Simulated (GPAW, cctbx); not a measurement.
## How far are the atoms of Cu2H2Pt from free atoms?

Aim: compute the bonding part of the density of Cu2H2Pt, find which reflections carry it, and see how it biases an ordinary refinement.

The start was made by putting kin elements into a known structure type; the compound need not exist, or be stable, in this form. All numbers below are calculated.

### 1. Relax the structure

The density hangs on the geometry, so cell and atoms are relaxed first, with the symmetry held. The cutoff is set higher than for the density because stress converges slowly with plane waves.

Settings: GPAW 26.7.0, PBE, 670 eV, 7×7×7 k-points, Fermi–Dirac width 0.1 eV, BFGS to 0.03 eV/Å.

```text
cell
1.0
     2.797000000    0.000000000    0.000000000
     0.000000000   -3.009000000    0.000000000
    -1.398500000    1.504500000   -4.595000000
Pt Cu H
1 2 2
Direct
0.000000000 0.000000000 0.000000000
0.639800000 0.639800000 0.279600000
0.360200000 0.360200000 0.720400000
0.829000000 0.829000000 0.658000000
0.171000000 0.171000000 0.342000000
```

```console
$ OMP_NUM_THREADS=1 mpirun -n 4 gpaw python run.py > gpaw.log
```

```text
BFGS:    0      -17.960965        3.750616
BFGS:    1      -18.733223        2.941420
BFGS:    2      -19.697343        1.547467
BFGS:    3      -19.851219        1.118048
...
BFGS:   23      -20.139955        0.139563
BFGS:   24      -20.142019        0.077702
BFGS:   25      -20.142958        0.025773
cell  2.8875 3.0359 5.7148  105.40 104.63 90.00
volume 46.608 A^3, largest force 0.022 eV/A, largest stress 0.08 GPa
```

The cell moved far, while the k-mesh and basis were chosen for the start, so the final shape may be somewhat biased.

After 25 steps the volume has changed by +20.5 % and the energy by -2.182 eV; the largest stress left is 0.08 GPa. It took 8.7 min on 4 cores of Intel(R) Xeon(R) Platinum 8488C (Sapphire Rapids) (shared host), peak memory 1.5 GiB.

Relaxed structure: Immm (no. 71), a = 2.8875 Å, b = 3.0359 Å, c = 10.6339 Å, α = 90.00°, β = 90.00°, γ = 90.00°.

| atom | mult. | x | y | z |
| --- | --- | --- | --- | --- |
| Pt1 | 2 | 0 | 0 | 0 |
| Cu1 | 4 | 0 | 0 | 0.3343 |
| H1 | 4 | 0 | 0 | 0.1637 |

### 2. Density and charge transfer

X-rays see the whole electron density, so the PAW density is rebuilt with its core regions. Subtracting spherical free atoms from the same code cancels the cores and leaves the deformation density Δρ, the part due to bonding.

Settings: PBE, 550 eV, 8×8×8 k-points, Fermi–Dirac width 0.1 eV; primitive cell of 5 atoms.

```console
$ OMP_NUM_THREADS=1 mpirun -n 4 gpaw python run.py > gpaw.log
```

```text
|iter:   1|       0s |  -22.747194 | +0.36 |       |
|iter:   2|       2s |  -21.628948 | -1.80 | -1.01 |
|iter:   3|       4s |  -20.376314 | -1.45 | -1.12 |
...
|iter:   9|      15s |  -20.085907c| -5.91 | -3.53 |
|iter:  10|      16s |  -20.085910c| -7.26 | -4.33c|
|iter:  11|      17s |  -20.085910c| -7.47c| -4.80c|
```

```text
gpts.py:43: UserWarning: Initial realspace grid (16,18,32) inconsistent with symmetries.
gpts.py:43: UserWarning: Initial realspace grid (16,18,32) inconsistent with symmetries.
gpts.py:43: UserWarning: Initial realspace grid (16,18,32) inconsistent with symmetries.
gpts.py:43: UserWarning: Initial realspace grid (16,18,32) inconsistent with symmetries.
gpts.py:70: UserWarning: Using symmetrized grid: (32,32,32).
gpts.py:70: UserWarning: Using symmetrized grid: (32,32,32).
gpts.py:70: UserWarning: Using symmetrized grid: (32,32,32).
gpts.py:70: UserWarning: Using symmetrized grid: (32,32,32).
grid (64, 64, 64)  electrons 138.000  moved by bonding 0.770 e
deformation density beyond 0.5 A of the nuclei: max 0.130, min -0.442 e/A^3
atom        x       y       z   Voronoi charge  moment
Pt1    0.0000  0.0000  0.0000      0.073       0.00
Cu2    0.6657  0.6657  0.3315      0.185       0.00
Cu3    0.3343  0.3343  0.6685      0.185       0.00
H 4    0.8363  0.8363  0.6727     -0.221       0.00
H 5    0.1637  0.1637  0.3273     -0.221       0.00
mean inner potential of superposed free atoms 23.916 V
total magnetic moment 0.000 muB
```

Deformation density in a plane through the shortest contact of the Pt atom at the origin, in 0.01 e/Å³ (clipped at ±99); x from -1.6 to 3.3 Å, y from 2.4 down to -2.4 Å:

```text
  . -11  -4   1   2   2   2   0  -6 -14   .   .  -7   0   4   .
  .  -9  -5   0   2   2   1  -1  -6   .   .   .  -7   0   5   .
 -9  -8  -1   2   2   2   2   1  -3 -10  -7  -9  -5   1   3   5
 -3   0   2   3   2   1   2   3   2  -1  -3  -2   0   1   2   1
  3   3   2   0   1  -1   1   0   3   3   3   2   2   1  -1  -4
  .   8  -2  -9   3   .  -1  -9   1   9   .   6   3   0  -7 -14
  .  15  -6 -41   .   .   . -31   1   .   .   .   5  -1  -7   .
  .   8  -2 -10   4   .  -1  -8   1   9   .   6   3  -1  -7 -14
  3   3   2   0   1  -1   1   0   3   3   3   2   2   1  -1  -4
 -3   0   2   3   2   1   2   3   2  -1  -3  -2   0   1   2   1
 -9  -8  -1   2   2   2   2   1  -3 -10  -7  -9  -5   1   3   5
  .  -9  -5   0   2   2   1  -1  -7   .   .   .  -7   0   5   .
  . -11  -4   1   2   2   2   0  -6 -14   .   .  -7   0   4   .
```

Atoms in or within 0.15 Å of the plane: Pt (0.0, 0.0), Cu (1.8, -2.1), Cu (1.8, 2.1), H (1.7, 0.0) Å. Dots mark points within about 0.45 Å of a nucleus; large values next to them are atomic features.

H gains most (-0.22 e) and Cu loses most (+0.18 e), which isn't the order of electronegativity: valence and coordination count too, and Voronoi cells cut space at the midplane whatever the atoms' sizes. Such charges fall far short of formal ones, since overlapping free atoms already put density on their neighbours. Along the shortest contact from the Pt atom at the map's origin, Pt–H at 1.74 Å, Δρ is -0.12 e/Å³ at the midpoint; the highest value on the line, +0.13, lies at the edge of the range, 0.5 Å from H, and is an atomic rather than a bond feature: density leaves the middle of this contact. At the midpoints of other shortest contacts it is 0.00 (Cu–H, 1.81 Å), +0.03 (Pt–Cu, 2.74 Å), +0.01 (Cu–Cu, 2.76 Å) and +0.01 (H–H, 2.79 Å) e/Å³. Point values carry grid noise of about 0.01 e/Å³. The run needed 11 iterations, 32 s.

### 3. From the density to structure factors

The Fourier components of Δρ, added to those of the free atoms, give the static X-ray structure factors; the Mott–Bethe relation turns them into the Fourier components V of the potential that fast electrons feel.

```text
static structure factors of the conventional cell: F in electrons, V (Mott-Bethe) in volts
   h  k  l      d  |F| table  |F| free   |F| DFT   change   |V| free  |V| DFT  change %
   0  0  2  5.3170    93.980    94.056    94.145    0.089     4.535    4.412     -2.7
   0  1  1  2.9193    88.892    88.783    88.970    0.187     4.480    4.402     -1.8
   1  0  1  2.7866    88.115    88.026    88.222    0.196     4.371    4.296     -1.7
   0  0  4  2.6585    83.242    83.737    83.631   -0.106     3.356    3.393      1.1
   0  1  3  2.3058   219.434   219.235   217.980   -1.255    12.745   13.073      2.6
   1  0  3  2.2387   217.512   217.295   216.049   -1.245    12.492   12.799      2.5
   1  1  0  2.0923   216.636   215.371   214.835   -0.537    13.050   13.166      0.9
   1  1  2  1.9469    80.815    81.251    81.072   -0.178     2.995    3.028      1.1
   0  0  6  1.7723   203.311   202.121   201.824   -0.296    11.395   11.441      0.4
   0  1  5  1.7419    81.098    81.053    81.148    0.095     3.221    3.207     -0.4
   1  0  5  1.7124    80.699    80.647    80.781    0.135     3.172    3.152     -0.6
   1  1  4  1.6441    74.841    75.211    75.140   -0.071     2.417    2.427      0.4
   0  2  0  1.5179   189.527   188.570   188.350   -0.220     9.905    9.930      0.3
   0  2  2  1.4596    74.768    74.991    74.899   -0.092     2.339    2.349      0.4
```

The largest X-ray change is -1.25 e on 013, 0.6 % of |F|. For electrons V goes as (Z − F)/g², so a change of F counts against Z − F, which is small at low angle and wherever the atoms' terms cancel: |V| of 002 moves by -2.7 % (4.54 to 4.41 V) against +0.1 % in |F|. The tabulated Hartree–Fock atoms differ from the free DFT atoms by up to 1.26 e, so the choice of reference atom matters too.

### 4. Which functional?

The same geometry is run with other functionals, to see whether the bonding signal is larger than the spread between approximations. Free atoms are LDA for LDA and PBE otherwise; meta-GGAs and hybrids keep PBE cores. Any other changed setting is in the row's label.

| run | ΔF 013 (e) | ΔF 103 (e) | ΔF 110 (e) | q(H) (e) | moved (e) | time |
| --- | --- | --- | --- | --- | --- | --- |
| PBE | -1.255 | -1.245 | -0.537 | -0.221 | 0.770 | 32 s |
| LDA | -1.254 | -1.248 | -0.546 | -0.218 | 0.757 | 31 s |
| r2SCAN | -1.132 | -1.126 | -0.338 | -0.212 | 0.726 | 92 s |
| PBE 150 eV (unsound) | -1.386 | -1.422 | -0.896 | -0.045 | 1.426 | 13 s |

At the base's settings ΔF(013) spans -1.255 to -1.132 e, a spread of 10 % of the PBE value; over the three listed reflections the spread is at most 39 %, so the sign holds and the size hangs on the functional. The run marked unsound (cutoff far too low) misses ΔF(013) by 0.131 e. Times are from shared hosts.

### 5. Refining ordinary atoms against data with bonding

Routine crystallography fits spherical atoms. To see the bias, intensities are simulated from tabulated atoms plus the DFT change ΔF, so that bonding alone can misfit (1558 reflections of the full sphere, merged to the counts below, to 0.5 Å, 1.5 % proportional noise plus counting noise, assumed isotropic U as listed, Δρ smeared by the mean U) and refined with cctbx over different ranges.

```
                    range  data      R1  GooF  U Pt1 (true 0.004)  U Cu1 (true 0.0059)  U H1 (true 0.0178)  largest shift (Å)  Δρ max, min (e/Å³)
                 all data   254  0.0038  0.95              0.0040               0.0059              0.0225             0.0127         0.56, -0.64
 low resolution, d > 0.84    64  0.0037  0.98              0.0039               0.0059              0.0079             0.0242         0.28, -0.24
     high order, d < 0.75   168  0.0038  0.92              0.0040               0.0059              0.0106             0.2974         0.44, -0.50
occupancies free, d > 0.7    98  0.0038  0.99              0.0040               0.0056              0.0302             0.0154         0.36, -0.37
```

With all data GooF is 0.95, so at this noise the bonding hardly shows; the top residual peak, near noise level, lies 1.76 Å from Cu and 1.76 Å from Cu. No U is off by more than 3 s.u. at low resolution. With Pt1 held at 1 and the scale free, the other occupancies refine to Cu1 0.994(0.003) and H1 1.161(0.193), within three s.u. of full.

### 6. Answer

Bonding moves 0.77 e in the primitive cell of Cu2H2Pt and changes the structure factors of the conventional cell in the table above by at most 1.25 e (013, 0.6 %), and among reflections above 2 % of the strongest by up to 0.6 % (103). The shortest bond, Pt–H, has Δρ = -0.12 e/Å³ at its midpoint, a depletion. At the base's settings ΔF(013) spans -1.255 to -1.132 e, a spread of 10 % of the PBE value; over the three listed reflections the spread is at most 39 %, so the sign holds and the size hangs on the functional. With all data GooF is 0.95, so at this noise the bonding hardly shows. Limits: static density, frozen cores, no spin–orbit coupling.

[Outputs are excerpts: Python notices, other lines and further rows are left out; steps that failed or that the build refused (PBEsol, TPSS) are not shown.]

[Logs are printed without paths, hosts, clocks, repeated set-up lines and the standing remarks that a program may print on its own settings, such as how far it seeks lower states.]
